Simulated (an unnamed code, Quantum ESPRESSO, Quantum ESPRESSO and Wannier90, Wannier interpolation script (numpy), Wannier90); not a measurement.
# Spin Hall response of 1T NbTe2 monolayer

Aim: the intrinsic spin Hall conductivity of 1T NbTe2 monolayer and its change with filling.

Method: PBE, plane waves, spinors with spin–orbit coupling; Wannier interpolation, in Quantum ESPRESSO and Wannier90.

## Step 1: Set-up

The cell holds 3 atoms: 1 Nb and 2 Te. Its edges and angles: a = 4.143 Å, b = 4.143 Å, c = 16.490 Å, α = 90.0°, β = 90.0°, γ = 120.0°. own sheet built from covalent radii, 13 A of vacuum; start for a relaxation. Vacuum lies along c.

 

## Step 2: Coarse relaxation

The built sheet is only a guess, so atoms and in-plane cell are relaxed first, cheaply: no spin–orbit coupling and a coarse mesh. The height of the cell is held.

Contents of input.yaml:

```yaml
crystal:
  lattice:
    - [4.14344, 0.0, 0.0]
    - [-2.07172, 3.588324, 0.0]
    - [0.0, 0.0, 16.49]
  atoms:
    - { symbol: Nb, position: [0.0, 0.0, 0.5] }
    - { symbol: Te, position: [0.33333333, 0.66666667, 0.60567406] }
    - { symbol: Te, position: [0.66666667, 0.33333333, 0.39432594] }
kpoints:
  mp_grid: { grid: [5, 5, 1] }
scf:
  occupations: { method: fermi_dirac, width: 0.05 }
  max_iter: 100
hamiltonian:
  xc: pbe
relax:
  adjacent_minimum: "off"
  f_tol: 0.05
  max_steps: 40
  cell: { fix: [c, alpha, beta] }
```

On the command line:

```bash
dft run input.yaml --threads 4 --pin off --max-ram 10240MiB --backend cpu --events-out ev --progress --plain --runs-dir out
```

Numbers of over 12 decimals in the logs are rounded to 6 here.

What it wrote:

```text
Engine: dft, aarch64-unknown-linux-gnu
Pseudopotentials: kind: paw
Pseudopotential: Nb, paw, valence charge 13, recommended cutoff 420 eV (normal), Nb.paw
Pseudopotential: Te, paw, valence charge 16, recommended cutoff 420 eV (normal), Te.paw
Functional definition: PBE
  parameter kappa = 0.804
  parameter beta = 0.066725
  exchange = pbe_x(kappa = kappa, mu = beta*pi^2/3)
[...]
F+E_penalty+E_count = -18513.50357777 eV   max|allowed force component| = 1.234e-2 eV/Å   (the final SCF, on the basis selected at the relaxed cell)
  cell:  # Å, volume = 191.6599 Å³
    - [3.663447, 0.0, 0]
    - [-1.831724, 3.172638, 0]
    - [0, 0, 16.49]
  atoms:
    - { symbol: Nb, position: [0, 0, 0.5] }
    - { symbol: Te, position: [0.333333, 0.666667, 0.612542] }
    - { symbol: Te, position: [0.666667, 0.333333, 0.387458] }
[key lines of the parts left out:]
SCF converged after 7 iterations
Free energy (F): -18513.503578 eV
Fermi energy:    2.408631 eV
P = ⅓ Tr σ = -0.0345 GPa (-0.345 kbar)
```

Elapsed: 3.2 s, on 4 threads of Arm Neoverse V2, shared host; peak memory 0.52 GiB.

Step by step:

| step | energy less that of the first step (eV) | largest force component (eV/Å) | pressure (GPa) | volume (Å³) |
| --- | --- | --- | --- | --- |
| 1 | 0.0000 | 0.7654 | -3.39 | 245.17 |
| 2 | -0.4486 | 0.8413 | -0.22 | 221.31 |
| 3 | -0.7537 | 0.0290 | -0.63 | 199.16 |
| 4 | -0.7661 | 0.0525 | 0.54 | 186.71 |
| 5 | -0.7758 | 0.0129 | -0.03 | 191.66 |
| 6* | -0.7738 | 0.0123 | -0.03 | 191.66 |

Relaxation steps marked * repeat the geometry before them on a plane-wave basis chosen anew for their cell, so energy and pressure can jump there.

The run keeps the 12 symmetry operations that it works with, so distortions that break them were not tested.

| cell as run | before | after | change |
| --- | --- | --- | --- |
| a (Å) | 4.143 | 3.663 | -11.6 % |
| b (Å) | 4.143 | 3.663 | -11.6 % |

The atoms that moved most (Å, along periodic axes as changes of fractional coordinates times the final cell, across vacuum about the mean position):

| atom | dx | dy | dz | length |
| --- | --- | --- | --- | --- |
| Te3 | 0.000 | 0.000 | -0.113 | 0.113 |
| Te2 | 0.000 | 0.000 | 0.113 | 0.113 |

The relaxed structure:

```cif
data_structure
_symmetry_space_group_name_H-M 'P 1'
_symmetry_Int_Tables_number 1
_cell_length_a 3.6634
_cell_length_b 3.6634
_cell_length_c 16.4900
_cell_angle_alpha 90.000
_cell_angle_beta 90.000
_cell_angle_gamma 120.000
_cell_volume 191.66
loop_
_atom_site_label
_atom_site_type_symbol
_atom_site_fract_x
_atom_site_fract_y
_atom_site_fract_z
_atom_site_occupancy
Nb1 Nb 0.00000 0.00000 0.50000 1
Te2 Te 0.33333 0.66667 0.61254 1
Te3 Te 0.66667 0.33333 0.38746 1
```

## Step 3: Relaxation

A finer mesh and a tighter force limit carry the relaxation on; a new start also renews the basis for the changed cell.

Contents of input.yaml:

```yaml
crystal:
  lattice:
    - [3.6634473015, 0.0, 0.0]
    - [-1.8317236507, 3.1726384285, 0.0]
    - [0.0, 0.0, 16.49]
  atoms:
    - { symbol: Nb, position: [0.0, 0.0, 0.5] }
    - { symbol: Te, position: [0.3333333333, 0.6666666667, 0.6125420889] }
    - { symbol: Te, position: [0.6666666667, 0.3333333333, 0.3874579111] }
kpoints:
  mp_grid: { grid: [8, 8, 1] }
scf:
  occupations: { method: fermi_dirac, width: 0.05 }
  max_iter: 100
hamiltonian:
  xc: pbe
relax:
  adjacent_minimum: "off"
  f_tol: 0.01
  max_steps: 60
  cell: { fix: [c, alpha, beta] }
```

What it wrote:

```text
[...]
Crystal: 3 atoms, lattice volume = 191.660 Å³
Basis set: ecut = 420 eV, 3715 PW (Γ), exchange–correlation on 50×50×240 points (8 copies of the dense FFT grid, shifted against one another)
Bands: 27, of which v1, the nominal top of the filled ones, is band 23 counted from 1 (22 counted from 0)
Symmetry: 12 space group operations
[...]
k-points: 10 of 64
[...]
0.000000       0.000000      -0.011932
  P = ⅓ Tr σ = -0.0161 GPa (-0.161 kbar)
--- Relaxed structure (3 steps of the walk, 2 accepted, 1 SCFs on fresh bases) ---
[...]
cell:  # Å, volume = 190.7770 Å³
    - [3.655000, -2.880098468046841e-11, 0]
    - [-1.827500, 3.165323, 0]
    - [0, 0, 16.49]
  atoms:
    - { symbol: Nb, position: [0, 0, 0.500000] }
    - { symbol: Te, position: [0.333333, 0.666667, 0.613038] }
    - { symbol: Te, position: [0.666667, 0.333333, 0.386962] }
[key lines of the parts left out:]
SCF converged after 4 iterations
Free energy (F): -18513.452041 eV
Fermi energy:    2.279808 eV
```

The job ended after 2.6 s (4 threads; peak memory 0.5 GiB).

Step by step:

```
step  energy less that of the first step (eV)  largest force component (eV/Å)  pressure (GPa)  volume (Å³)
   1                                   0.0000                          0.0440            0.01       191.66
   2                                   0.0003                          0.0944           -0.15       190.27
   3                                  -0.0006                          0.0038           -0.02       190.78
  4*                                  -0.0005                          0.0038           -0.02       190.78
```

Relaxation steps marked * repeat the geometry before them on a plane-wave basis chosen anew for their cell, so energy and pressure can jump there. Relaxation step 2 was tried and not accepted.

The run keeps the 12 symmetry operations that it works with, so distortions that break them were not tested.

| cell as run | before | after | change |
| --- | --- | --- | --- |
| a (Å) | 3.663 | 3.655 | -0.2 % |
| b (Å) | 3.663 | 3.655 | -0.2 % |

Final coordinates:

```xyz
3
Lattice="3.6550 0.0000 0.0000 -1.8275 3.1653 0.0000 0.0000 0.0000 16.4900" Properties=species:S:1:pos:R:3
Nb    0.0000    0.0000    8.2450
Te    0.0000    2.1102   10.1090
Te    1.8275    1.0551    6.3810
```

The relaxations use PAW potentials, the runs below norm-conserving ones.

## Step 4: The state with spin–orbit coupling

Without spin–orbit coupling the spin Hall conductivity of a non-magnetic crystal vanishes, so the run uses two-component states. It also sets the energy scale for the windows of the Wannier step.

Contents of scf.in:

```
&control
  calculation = 'scf', prefix = 'w', outdir = './tmp', pseudo_dir = './pseudo'
/
&system
  ibrav = 0, nat = 3, ntyp = 2
  ecutwfc = 70
  occupations = 'smearing', smearing = 'fd', degauss = 0.003675
  nbnd = 59
  noncolin = .true., lspinorb = .true.
/
&electrons
  conv_thr = 1e-09, mixing_beta = 0.4, mixing_mode = 'plain', electron_maxstep = 100
/
CELL_PARAMETERS angstrom
 3.65500004 -0.00000000 0.00000000
 -1.82750002 3.16532288 0.00000000
 0.00000000 0.00000000 16.49000000
ATOMIC_SPECIES
 Nb 1.0 Nb.upf
 Te 1.0 Te.upf
ATOMIC_POSITIONS crystal
 Nb 0.00000000 0.00000000 0.50000000
 Te 0.33333333 0.66666667 0.61303817
 Te 0.66666667 0.33333333 0.38696183
K_POINTS automatic
 7 7 1 0 0 0
```

On the command line:

```bash
OMP_NUM_THREADS=1 mpirun -n 4 pw.x -nk 4 -in scf.in > scf.out
```

What it wrote:

```text
[excerpt: banner, timings and solver notes left out]
Program PWSCF v.7.5 starts
     bravais-lattice index     =            0
     lattice parameter (alat)  =       6.9069  a.u.
     unit-cell volume          =    1287.4271 (a.u.)^3
     number of atoms/cell      =            3
     number of atomic types    =            2
     number of electrons       =        45.00
     number of Kohn-Sham states=           59
     kinetic-energy cutoff     =      70.0000  Ry
     charge density cutoff     =     280.0000  Ry
     scf convergence threshold =      1.0E-09
     mixing beta               =       0.4000
     number of iterations used =            8  plain     mixing
     Exchange-correlation= PBE
                           (   1   4   3   4   0   0   0)
     Non magnetic calculation with spin-orbit
     celldm(1)=   6.906949  celldm(2)=   0.000000  celldm(3)=   0.000000
     celldm(4)=   0.000000  celldm(5)=   0.000000  celldm(6)=   0.000000
     crystal axes: (cart. coord. in units of alat)
               a(1) = (   1.000000  -0.000000   0.000000 )
               a(2) = (  -0.500000   0.866025   0.000000 )
               a(3) = (   0.000000   0.000000   4.511628 )
     reciprocal axes: (cart. coord. in units 2 pi/alat)
               b(1) = (  1.000000  0.577350 -0.000000 )
               b(2) = (  0.000000  1.154701 -0.000000 )
               b(3) = ( -0.000000 -0.000000  0.221649 )
     PseudoPot. # 1 for Nb read from file:
     ./pseudo/Nb.upf
     Pseudo is Norm-conserving + core correction, Zval = 13.0
     Generated using ONCVPSP code by D. R. Hamann
     PseudoPot. # 2 for Te read from file:
     ./pseudo/Te.upf
     Pseudo is Norm-conserving + core correction, Zval = 16.0
     Generated using ONCVPSP code by D. R. Hamann
     atomic species   valence    mass     pseudopotential
     Nb               13.00     1.00000     Nb( 1.00)
     Te               16.00     1.00000     Te( 1.00)
     12 Sym. Ops., with inversion, found
   Cartesian axes
     site n.     atom                  positions (alat units)
         1        Nb     tau(   1) = (   0.0000000   0.0000000   2.2558139  )
         2        Te     tau(   2) = (  -0.0000000   0.5773503   2.7658001  )
         3        Te     tau(   3) = (   0.5000000   0.2886751   1.7458278  )
     number of k points=     8  Fermi-Dirac smearing, width (Ry)=  0.0037
                       cart. coord. in units 2pi/alat
        k(    1) = (   0.0000000   0.0000000   0.0000000), wk =   0.0204082
[... cut ...]
    -2.0295  -2.0295  -1.6543  -1.6543  -0.7536  -0.7536  -0.2509  -0.2509
     0.2751   0.2751   0.6927   0.6927   2.5859   2.5859   3.4221   3.4221
     4.3106   4.3106   4.7836   4.7836   6.0132   6.0132   7.8025   7.8025
     8.1154   8.1156   8.4916
          k = 0.1429 0.5774 0.0000 ( 12746 PWs)   bands (ev):
   -52.8987 -52.8987 -35.1693 -35.1693 -35.1677 -35.1677 -35.1334 -35.1334
   -35.1312 -35.1312 -33.7125 -33.7125 -33.7097 -33.7097 -33.6898 -33.6898
   -33.6845 -33.6845 -33.6626 -33.6626 -33.6601 -33.6601 -30.4396 -30.4396
   -28.4028 -28.4028 -28.2792 -28.2792  -8.3303  -8.3303  -8.0745  -8.0745
    -2.7943  -2.7943  -1.8747  -1.8747  -0.7098  -0.7098  -0.2582  -0.2582
     0.0762   0.0762   0.5132   0.5132   2.4598   2.4598   3.9574   3.9574
     4.2842   4.2842   5.0733   5.0733   5.9608   5.9608   7.3403   7.3403
     7.7071   7.7071   9.2901
          k = 0.2857 0.4949 0.0000 ( 12729 PWs)   bands (ev):
   -52.8983 -52.8983 -35.1690 -35.1690 -35.1676 -35.1676 -35.1329 -35.1329
   -35.1317 -35.1317 -33.7118 -33.7118 -33.7092 -33.7092 -33.6896 -33.6896
   -33.6855 -33.6855 -33.6620 -33.6620 -33.6607 -33.6607 -30.4408 -30.4408
   -28.4027 -28.4027 -28.2837 -28.2837  -8.1614  -8.1614  -8.1192  -8.1192
    -2.2200  -2.2200  -1.7815  -1.7815  -1.1304  -1.1304  -0.6182  -0.6182
    -0.1723  -0.1723   0.0325   0.0325   3.2006   3.2006   3.3651   3.3651
     4.1486   4.1486   4.8705   4.8705   6.0202   6.0202   7.4537   7.4537
     8.4192   8.4192   8.7630
     the Fermi energy is     2.4487 ev
!    total energy              =    -543.90322139 Ry
     estimated scf accuracy    <          3.6E-12 Ry
     smearing contrib. (-TS)   =      -0.00176993 Ry
     internal energy E=F+TS    =    -543.90145146 Ry
     The total energy is F=E-TS. E is the sum of the following terms:
     one-electron contribution =   -1556.20963481 Ry
     hartree contribution      =     781.21526041 Ry
     xc contribution           =    -124.56119694 Ry
     ewald contribution        =     355.65411987 Ry
     convergence has been achieved in  12 iterations
     XML data file, charge density, pseudopotentials, collected wavefunctions
     Called by init_run:
     Called by electrons:
     Called by c_bands:
     Called by *egterg:
     Called by h_psi:
     General routines
     Parallel routines
=------------------------------------------------------------------------------=
   JOB DONE.
=------------------------------------------------------------------------------=
=------------------------------------------------------------------------------=
   JOB DONE.
=------------------------------------------------------------------------------=
```

This step gave:

```
Fermi energy : 2.449 eV
```

The run, held to time reversal, converged; its Fermi energy lies at 2.45 eV on this program's zero.

## Step 5: Reference path

A path that lies mostly off the mesh serves as the test of the interpolation.

Contents of bands.in:

```
&control
  calculation = 'bands', prefix = 'w', outdir = './tmp', pseudo_dir = './pseudo', verbosity = 'low'
/
&system
  ibrav = 0, nat = 3, ntyp = 2
  ecutwfc = 70
  occupations = 'smearing', smearing = 'fd', degauss = 0.003675
  nbnd = 59
  noncolin = .true., lspinorb = .true.
/
&electrons
  conv_thr = 1e-09, mixing_beta = 0.4, mixing_mode = 'plain', electron_maxstep = 100, diago_full_acc = .true.
/
CELL_PARAMETERS angstrom
 3.65500004 -0.00000000 0.00000000
 -1.82750002 3.16532288 0.00000000
 0.00000000 0.00000000 16.49000000
ATOMIC_SPECIES
 Nb 1.0 Nb.upf
 Te 1.0 Te.upf
ATOMIC_POSITIONS crystal
 Nb 0.00000000 0.00000000 0.50000000
 Te 0.33333333 0.66666667 0.61303817
 Te 0.66666667 0.33333333 0.38696183
K_POINTS crystal_b
4
 0.00000000 0.00000000 0.00000000 10
 0.50000000 -0.00000000 0.00000000 10
 0.33333333 0.33333333 0.00000000 10
 0.00000000 0.00000000 0.00000000 10
```

On the command line:

```bash
OMP_NUM_THREADS=1 mpirun -n 4 pw.x -nk 4 -in bands.in > bands.out
```

What it wrote:

```text
[excerpt: banner, timings and solver notes left out]
[banner, memory and clock lines left out]
     bravais-lattice index     =            0
     lattice parameter (alat)  =       6.9069  a.u.
     unit-cell volume          =    1287.4271 (a.u.)^3
     number of atoms/cell      =            3
     number of atomic types    =            2
     number of electrons       =        45.00
     number of Kohn-Sham states=           59
     kinetic-energy cutoff     =      70.0000  Ry
     charge density cutoff     =     280.0000  Ry
     Exchange-correlation= PBE
[...]
-35.1326 -35.1326 -33.7197 -33.7197 -33.7171 -33.7171 -33.6854 -33.6854
   -33.6839 -33.6839 -33.6643 -33.6643 -33.6641 -33.6641 -30.3999 -30.3999
   -28.2989 -28.2989 -28.2854 -28.2854 -10.0282 -10.0282  -9.2552  -9.2552
    -2.5035  -2.5035   0.2150   0.2150   0.3521   0.3521   0.5593   0.5593
     2.1532   2.1532   2.5513   2.5513   2.5513   2.5513   3.2005   3.2005
     3.9374   3.9374   5.8458   5.8458   6.2115   6.2115   6.3929   6.3929
     6.7332   6.7332   7.7438
     XML data file, pseudopotentials, collected wavefunctions
```

## Step 6: Non-self-consistent run

This interface needs every point of a uniform mesh, without symmetry, and many empty states for the outer window.

Contents of nscf.in:

```
&control
  calculation = 'nscf', prefix = 'w', outdir = './tmp', pseudo_dir = './pseudo', verbosity = 'low'
/
&system
  ibrav = 0, nat = 3, ntyp = 2
  ecutwfc = 70
  occupations = 'smearing', smearing = 'fd', degauss = 0.003675
  nbnd = 122
  noncolin = .true., lspinorb = .true.
  nosym = .true., noinv = .true.
/
&electrons
  conv_thr = 1e-09, mixing_beta = 0.4, mixing_mode = 'plain', electron_maxstep = 100, diago_full_acc = .true.
/
CELL_PARAMETERS angstrom
 3.65500004 -0.00000000 0.00000000
 -1.82750002 3.16532288 0.00000000
 0.00000000 0.00000000 16.49000000
ATOMIC_SPECIES
 Nb 1.0 Nb.upf
 Te 1.0 Te.upf
ATOMIC_POSITIONS crystal
 Nb 0.00000000 0.00000000 0.50000000
 Te 0.33333333 0.66666667 0.61303817
 Te 0.66666667 0.33333333 0.38696183
K_POINTS crystal
16
 0.0000000000 0.0000000000 0.0000000000 0.06250000
 0.0000000000 0.2500000000 0.0000000000 0.06250000
 0.0000000000 0.5000000000 0.0000000000 0.06250000
 ... (the rest of the uniform mesh)
```

On the command line:

```bash
OMP_NUM_THREADS=1 mpirun -n 4 pw.x -nk 4 -in nscf.in > nscf.out
```

What it wrote:

```text
[excerpt: banner, timings and solver notes left out]
[banner, memory and clock lines left out]
     bravais-lattice index     =            0
     lattice parameter (alat)  =       6.9069  a.u.
     unit-cell volume          =    1287.4271 (a.u.)^3
     number of atoms/cell      =            3
     number of atomic types    =            2
     number of electrons       =        45.00
     number of Kohn-Sham states=          122
     kinetic-energy cutoff     =      70.0000  Ry
     charge density cutoff     =     280.0000  Ry
[...]
14.3441  14.3441  14.8582  14.8582  16.3498  16.3498  16.7428  16.7428
    17.3450  17.3450  17.4217  17.4217  17.8811  17.8811  18.4268  18.4268
    18.5128  18.5128  19.0433  19.0433  19.2653  19.2653  19.8381  19.8381
    20.2919  20.2919  20.5797  20.5797  20.9677  20.9677  21.1139  21.1139
    21.4104  21.4104
     the Fermi energy is     2.3365 ev
     (compare with:     2.4487 eV, computed in scf)
     XML data file, pseudopotentials, collected wavefunctions
```

Hardware: 4 MPI ranks.

## Step 7: Overlaps, projections and spin matrices

Overlaps between neighbouring points give spreads and the position operator; the spin matrices serve the spin current.

Contents of pw2wan.in:

```
&inputpp
  outdir = './tmp', prefix = 'w', seedname = 'w'
  write_mmn = .true., write_amn = .true., write_spn = .true., spn_formatted = .true.
/
```

On the command line:

```bash
OMP_NUM_THREADS=1 mpirun -n 4 pw2wannier90.x -in pw2wan.in > pw2wannier90.out
```

What it wrote:

```text
[excerpt: banner, timings and solver notes left out]
[banner, memory and clock lines left out]
     Reading nscf_save data
     ./tmp/w.save/
     IMPORTANT: XC functional enforced from input :
     Exchange-correlation= PBE
                           (   1   4   3   4   0   0   0)
     Any further DFT definition will be discarded
     Please, verify this is what you really want
     Reading collected, re-writing distributed wavefunctions
      Spin CASE ( non-collinear )
  Wannier mode is: standalone
  -----------------
  *** Reading nnkp
  -----------------
[...]
0.000000    0.000000    2.255814  2  1  1    1.000000
[... cut ...]
  *** Compute  A projections
  Number of local k points =       16
  AMN calculated
  ---------------
  *** Compute  M
  ---------------
  Number of local k points =       16
  MMN calculated
  ------------------
  *** Compute  Spin
  ------------------
  Number of local k points =       16
  SPIN calculated
  *** Orbital terms are not computed
  *** SHC terms are not computed
  ----------------
  *** Write bands
  ----------------
  *** Plot info is not printed
  *** Parity info is not printed
  ------------
  *** Stop pp
  ------------
     Internal routines:
     Internal routines:
```

(Continued in part 2 of 3.)

[Logs and program files are shortened in this print: banners, set-up blocks, solver, clock and traceback lines can be left out without a mark of their own.]

[Logs are printed without paths, hosts, clocks, repeated set-up lines and the standing remarks that a program may print on its own settings, such as how far it seeks lower states.]

[Hosts, paths, dates, database ids (printed as entryN), source tags and the programs' standing remarks are cut or masked in the printed files.]

[Where a cell is said to come from a database of computed structures, the database is the Materials Project.]

[Lattice constants of own cells that a recipe calls measured were typed without a cited source.]
